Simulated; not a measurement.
# Lattice dynamics of (AlAs)1(MgS)3 [001] superlattice, started as zinc blende

Task: relax (AlAs)1(MgS)3 [001] superlattice, started as zinc blende, then find its harmonic phonons.

Main program and level: unnamed code; DFT PBEsol, scalar-relativistic, plane waves, PAW.

The structure was built from a prototype and need not be the compound's stable phase.

### Step 1. Set-up

Symmetry: Pmm2, No. 25, orthorhombic system. Conventional cell: a = 3.981 Å, b = 3.981 Å, c = 11.260 Å, α = 90.00°, β = 90.00°, γ = 90.00°. Nearest to Al lie 2 As at 2.44 Å and 2 S at 2.44 Å. Nearest to As lie 2 Al at 2.44 Å and 2 Mg at 2.44 Å. Nearest to Mg lie 2 As at 2.44 Å and 2 S at 2.44 Å. Mg has 4 S at 2.44 Å nearest. Nearest to Mg lie 4 S at 2.44 Å. S has 4 Mg at 2.44 Å nearest. Farther neighbours and most contacts between anions are not listed.

### Step 2. Coarse relaxation

The start is far from rest, so a relaxation with loose tolerances brings it close first.

File input.yaml:

```yaml
crystal:
  lattice:
    - [2.815, 2.815, 0.0]
    - [-2.815, 2.815, 0.0]
    - [0.0, 0.0, 11.26]
  atoms:
    - { symbol: Al, position: [0.0, 0.0, 0.0] }
    - { symbol: As, position: [0.5, 1.0, 0.125] }
    - { symbol: Mg, position: [0.5, 0.5, 0.25] }
    - { symbol: Mg, position: [0.0, 0.0, 0.5] }
    - { symbol: Mg, position: [0.5, 0.5, 0.75] }
    - { symbol: S, position: [0.0, 0.5, 0.375] }
    - { symbol: S, position: [0.5, 1.0, 0.625] }
    - { symbol: S, position: [0.0, 0.5, 0.875] }
kpoints:
  mp_grid: { grid: [6, 6, 2] }
hamiltonian:
  xc: pbesol
scf:
  occupations: { method: gaussian, width: 0.1 }
output:
  forces: true
  stress: true
  eigenvalues: true
relax:
  adjacent_minimum: "off"
  f_tol: 0.05
  max_steps: 80
  cell: { stress_tol: 0.5 }
```

Run with:

```console
$ dft run input.yaml --threads 8 --pin off --max-ram 14336MiB --backend cpu --events-out ev --progress --plain --runs-dir out
```

Numbers of over 12 decimals in the logs are rounded to 6 here.

The program printed:

```text
The last accepted step is kept in <dir> (removed where the run ends without a failure and the disk answers)
Engine: dft, x86_64-unknown-linux-gnu
Pseudopotentials: kind: paw
Pseudopotential: Al, paw, valence charge 3, recommended cutoff 420 eV (normal), Al.paw
Pseudopotential: As, paw, valence charge 15, recommended cutoff 420 eV (normal), As.paw
[...]
- [-2.840703, 2.840703, 0]
    - [0, 0, 11.289297]
  atoms:
    - { symbol: Al, position: [0, 0, -0.00183351] }
    - { symbol: As, position: [0.5, 1.000000, 0.111587] }
    - { symbol: Mg, position: [0.500000, 0.500000, 0.251787] }
    - { symbol: Mg, position: [0, 0, 0.501601] }
    - { symbol: Mg, position: [0.500000, 0.500000, 0.750046] }
    - { symbol: S, position: [0, 0.500000, 0.380624] }
    - { symbol: S, position: [0.5, 1.000000, 0.629300] }
    - { symbol: S, position: [0, 0.500000, 0.876888] }
[key lines of the parts left out:]
SCF converged after 3 iterations
Free energy (F): -13737.082148 eV
Fermi energy:    6.004482 eV
P = ⅓ Tr σ = 0.0417 GPa (0.417 kbar)
```

Elapsed: 5.9 s, on 8 threads of Intel Xeon 6975P-C (Granite Rapids), shared host; peak memory 0.78 GiB.

Step by step:

| step | energy less that of the first step (eV) | largest force component (eV/Å) | pressure (GPa) | volume (Å³) |
| --- | --- | --- | --- | --- |
| 1 | 0.0000 | 1.7325 | 1.11 | 178.45 |
| 2 | -0.1581 | 0.1427 | 0.33 | 180.85 |
| 3 | -0.1633 | 0.0216 | 0.04 | 181.70 |
| 4* | -0.1635 | 0.0216 | 0.04 | 181.70 |

Relaxation steps marked * repeat the geometry before them on a plane-wave basis chosen anew for their cell, so energy and pressure can jump there.

Forces are held to the 4 operations that the run works with; a distortion that breaks them can't arise in this run.

| conventional cell, symmetrised | before | after | change |
| --- | --- | --- | --- |
| a (Å) | 3.981 | 4.006 | +0.6 % |
| b (Å) | 3.981 | 4.017 | +0.9 % |
| c (Å) | 11.260 | 11.289 | +0.3 % |
| volume (Å³/atom) | 22.31 | 22.71 | +1.8 % |

The atoms that moved most (Å, as changes of fractional coordinates times the final cell):

| atom | dx | dy | dz | length |
| --- | --- | --- | --- | --- |
| As2 | 0.000 | 0.000 | -0.151 | 0.151 |
| S6 | 0.000 | 0.000 | 0.063 | 0.063 |
| S7 | 0.000 | 0.000 | 0.049 | 0.049 |
| S8 | 0.000 | 0.000 | 0.021 | 0.021 |
| Al1 | 0.000 | 0.000 | -0.021 | 0.021 |
| Mg3 | 0.000 | 0.000 | 0.020 | 0.020 |
| Mg4 | 0.000 | 0.000 | 0.018 | 0.018 |

This step gave:

| Quantity | Value |
| --- | --- |
| pressure | 0.04170 GPa |
| volume per atom | 22.71 Å³ |
| gap on the k-mesh | 0.6566 eV |
| direct gap on mesh | 0.9896 eV |

In this step the volume went from 22.31 to 22.71 Å³/atom.

### Step 3. Relaxation

The cell and atoms are relaxed, since residual forces and stress would shift the frequencies.

File input.yaml:

```yaml
crystal:
  lattice:
    - [2.8328400898, 2.8328400898, 0.0]
    - [-2.8407031536, 2.8407031536, 0.0]
    - [0.0, 0.0, 11.2892967599]
  atoms:
    - { symbol: Al, position: [0.0, 0.0, -0.0018335085] }
    - { symbol: As, position: [0.5, 1.0, 0.1115869375] }
    - { symbol: Mg, position: [0.5, 0.5, 0.2517874287] }
    - { symbol: Mg, position: [0.0, 0.0, 0.501600636] }
    - { symbol: Mg, position: [0.5, 0.5, 0.7500458443] }
    - { symbol: S, position: [0.0, 0.5, 0.3806237609] }
    - { symbol: S, position: [0.5, 1.0, 0.6293004667] }
    - { symbol: S, position: [0.0, 0.5, 0.8768884344] }
kpoints:
  mp_grid: { grid: [6, 6, 2] }
hamiltonian:
  xc: pbesol
scf:
  occupations: { method: gaussian, width: 0.02 }
output:
  forces: true
  stress: true
  eigenvalues: true
relax:
  adjacent_minimum: "off"
  f_tol: 0.005
  max_steps: 80
  cell: { stress_tol: 0.05 }
```

The program printed:

```text
[...]
Crystal: 8 atoms, lattice volume = 181.696 Å³
Basis set: ecut = 420 eV, 3553 PW (Γ), exchange–correlation on 54×54×160 points (8 copies of the dense FFT grid, shifted against one another)
Bands: 41, of which v1, the nominal top of the filled ones, is band 33 counted from 1 (32 counted from 0)
Symmetry: 4 space group operations
[...]
k-points: 32 of 72
[...]
- [-2.838245, 2.838245, 0]
    - [0, 0, 11.316172]
  atoms:
    - { symbol: Al, position: [0, 0, -0.00164299] }
    - { symbol: As, position: [0.5, 1.0, 0.111545] }
    - { symbol: Mg, position: [0.500000, 0.500000, 0.251507] }
    - { symbol: Mg, position: [0, 0, 0.501430] }
    - { symbol: Mg, position: [0.500000, 0.500000, 0.749968] }
    - { symbol: S, position: [0, 0.5, 0.380637] }
    - { symbol: S, position: [0.5, 1.0, 0.629435] }
    - { symbol: S, position: [0, 0.5, 0.877121] }
[key lines of the parts left out:]
SCF converged after 4 iterations
Free energy (F): -13737.082362 eV
Fermi energy:    5.996259 eV
P = ⅓ Tr σ = -0.0033 GPa (-0.033 kbar)
```

It took 5.6 s on 8 threads; peak memory 0.82 GiB; 40 s of CPU time.

Relaxation path:

| step | energy less that of the first step (eV) | largest force component (eV/Å) | pressure (GPa) | volume (Å³) |
| --- | --- | --- | --- | --- |
| 1 | 0.0000 | 0.0216 | 0.04 | 181.70 |
| 2 | -0.0002 | 0.0089 | 0.01 | 181.80 |
| 3 | -0.0002 | 0.0017 | 0.00 | 181.86 |
| 4* | -0.0002 | 0.0017 | 0.00 | 181.86 |

Relaxation steps marked * repeat the geometry before them on a plane-wave basis chosen anew for their cell, so energy and pressure can jump there.

The run keeps the 4 symmetry operations that it works with, so distortions that break them were not tested.

| conventional cell, symmetrised | before | after | change |
| --- | --- | --- | --- |
| a (Å) | 4.006 | 4.004 | -0.1 % |
| b (Å) | 4.017 | 4.014 | -0.1 % |
| c (Å) | 11.289 | 11.316 | +0.2 % |
| volume (Å³/atom) | 22.71 | 22.73 | +0.1 % |

This step gave:

```yaml
pressure: -0.003301 GPa
gap_on_the_k_mesh: 0.6555 eV
volume_per_atom: 22.73 Å³
direct_gap_on_mesh: 0.9945 eV
```

In this step the volume went from 22.71 to 22.73 Å³/atom.

### Step 4. Tight relaxation

Phonons need a cell at rest on their own settings, so the relaxation is repeated with tight tolerances on forces and stress, using the mesh and the filling of the phonon run that follows.

File input.yaml:

```yaml
crystal:
  lattice:
    - [2.8311518545, 2.8311518545, 0.0]
    - [-2.8382449056, 2.8382449056, 0.0]
    - [0.0, 0.0, 11.3161720144]
  atoms:
    - { symbol: Al, position: [0.0, 0.0, -0.001642992] }
    - { symbol: As, position: [0.5, 1.0, 0.1115449349] }
    - { symbol: Mg, position: [0.5, 0.5, 0.2515068572] }
    - { symbol: Mg, position: [0.0, 0.0, 0.501430425] }
    - { symbol: Mg, position: [0.5, 0.5, 0.7499682075] }
    - { symbol: S, position: [0.0, 0.5, 0.3806368806] }
    - { symbol: S, position: [0.5, 1.0, 0.6294349293] }
    - { symbol: S, position: [0.0, 0.5, 0.8771207575] }
kpoints:
  mp_grid: { grid: [8, 8, 2] }
hamiltonian:
  xc: pbesol
scf:
  occupations: { method: fixed }
output:
  forces: true
  stress: true
  eigenvalues: true
relax:
  adjacent_minimum: "off"
  f_tol: 0.001
  max_steps: 60
  cell: { stress_tol: 0.01 }
```

The program printed:

```text
[...]
Crystal: 8 atoms, lattice volume = 181.862 Å³
Basis set: ecut = 420 eV, 3549 PW (Γ), exchange–correlation on 54×54×160 points (8 copies of the dense FFT grid, shifted against one another)
Bands: 41, of which v1, the nominal top of the filled ones, is band 33 counted from 1 (32 counted from 0)
Symmetry: 4 space group operations
[...]
k-points: 50 of 128
[...]
- [5.637688836531768e-19, 0, 11.320402]
  atoms:
    - { symbol: Al, position: [0, 0, -0.00167057] }
    - { symbol: As, position: [0.5, 1.0, 0.111568] }
    - { symbol: Mg, position: [0.5, 0.5, 0.251534] }
    - { symbol: Mg, position: [0, 0, 0.501455] }
    - { symbol: Mg, position: [0.5, 0.5, 0.749960] }
    - { symbol: S, position: [0, 0.5, 0.380640] }
    - { symbol: S, position: [0.5, 1.0, 0.629420] }
    - { symbol: S, position: [0, 0.5, 0.877092] }
[key lines of the parts left out:]
SCF converged after 6 iterations
Free energy (F): -13737.086706 eV
Fermi energy:    5.670949 eV
P = ⅓ Tr σ = -0.0017 GPa (-0.017 kbar)
```

Run time: 6.7 s. Hardware: 8 threads; peak memory 0.88 GiB; 49 s of CPU time.

Little changed from the start: no atom moved by 0.005 Å and no cell edge by 0.1 %.

Numbers from this step:

```
pressure           : -0.001729 GPa
gap on the k-mesh  : 0.6530 eV
direct gap on mesh : 0.9936 eV
```

The largest force component left is 0.84 meV/Å and the pressure is -0.002 GPa, within the tolerances set. The cell now holds 22.73 Å³/atom.

(Continued in part 2 of 3.)

[Logs are printed without paths, hosts, clocks, repeated set-up lines and the standing remarks that a program may print on its own settings, such as how far it seeks lower states.]

[Hosts, paths, dates, database ids (printed as entryN), source tags and the programs' standing remarks are cut or masked in the printed files.]
